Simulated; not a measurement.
## AlIn (built on the sites of a database entry of ScBi), mode at q = (0.25, -0.5, -0.25) of 55.2i cm⁻¹, pattern of space group no. 70: energy from the parent against largest atomic shift, fitted and tested on a withheld row

System: AlIn (built on the sites of a database entry of ScBi), mode at q = (0.25, -0.5, -0.25) of 55.2i cm⁻¹, pattern of space group no. 70, 4 Al and 4 In in the cell. Cell as run: a = 5.704, b = 5.704, c = 6.985 Å, angles 65.9, 65.9, 90.0°, 8 atoms. From the study “AlIn (built on the sites of a database entry of ScBi): following an unstable mode”.

Method: DFT PBEsol, scalar-relativistic, plane waves, PAW. Settings shared by all rows: cutoff 420 eV, Methfessel-Paxton occupations, smearing width 0.2 eV. Each path keeps the symmetry of its pattern, so a lower phase may lie along a pattern not tried. The starting cell was built on a prototype and not taken from a measurement, so the phase need not exist.

Results; the value marked ? is withheld:

```tsv
largest atomic shift (Å)	energy from the parent (meV/atom)
0	0.00
0.04	-0.50
0.08	?
0.14	-6.03
0.22	-14.43
0.32	-28.57
0.45	-48.44
0.6	-57.50
```

Q: Choose a law, fit it, and give the withheld energy from the parent (largest atomic shift = 0.08 Å).

**Law.** Measured from the parent, where it is zero, the energy is expanded in even powers of the amplitude, as for a mode whose two signs are alike. In symbols, E = c2 u² + c4 u⁴ + c6 u⁶, with energy from the parent in meV/atom.

**Fit.** Least squares on 6 rows gives c2 = -312.088, c4 = 279.027 and c6 = 400.565.

```tsv
largest atomic shift (Å)	computed	fit	computed − fit
0.04	-0.50	-0.499	-0.001
0.14	-6.03	-6.007	-0.023
0.22	-14.43	-14.406	-0.024
0.32	-28.57	-28.602	0.032
0.45	-48.44	-48.430	-0.010
0.6	-57.50	-57.501	0.001
```

The quadratic term is negative, so the parent is unstable along this mode; the fit's minimum lies at u = 0.573 Å, 58.2 meV/atom down.

**Prediction.** At largest atomic shift = 0.08 Å the law predicts -1.986 meV/atom. The computed value is -2.00 meV/atom, 0.014 below the prediction. The row lies between fitted rows, so this is an interpolation. The miss is smaller than the rms residual of the fit, 0.019.

Measured cost of this study's runs, whether or not they are used above (PBEsol, AlIn, cutoff 420 eV), all on 4 threads of Intel Xeon 6975P-C (Granite Rapids), shared host:

| run | atoms | k-mesh | q-mesh | runs | wall time |
| --- | --- | --- | --- | --- | --- |
| SCF | 2 | 6×6×6 | – | 1 | 0.31 s |
| cell relaxation | 2 | 6×6×6 | – | 1 | 1.2 s |
| cell relaxation | 2 | 12×12×12 | – | 2 | 1.3 to 1.5 s each |
| DFPT phonons | 2 | 12×12×12 | – | 1 | 4.8 s |
| DFPT phonons | 2 | 12×12×12 | 4×4×4 | 1 | 2 min |
| SCF | 8 | 8×8×8 | – | 16 | 3.9 to 7.5 s each |
| cell relaxation | 8 | 8×8×8 | – | 1 | 70 s |
| cell relaxation | 8 | 10×10×10 | – | 1 | 91 s |
| DFPT phonons | 8 | 10×10×10 | – | 1 | 8.7 min |

[Logs are printed without paths, hosts, clocks, repeated set-up lines and the standing remarks that a program may print on its own settings, such as how far it seeks lower states.]

[Hosts, paths, dates, database ids (printed as entryN), source tags and the programs' standing remarks are cut or masked in the printed files.]
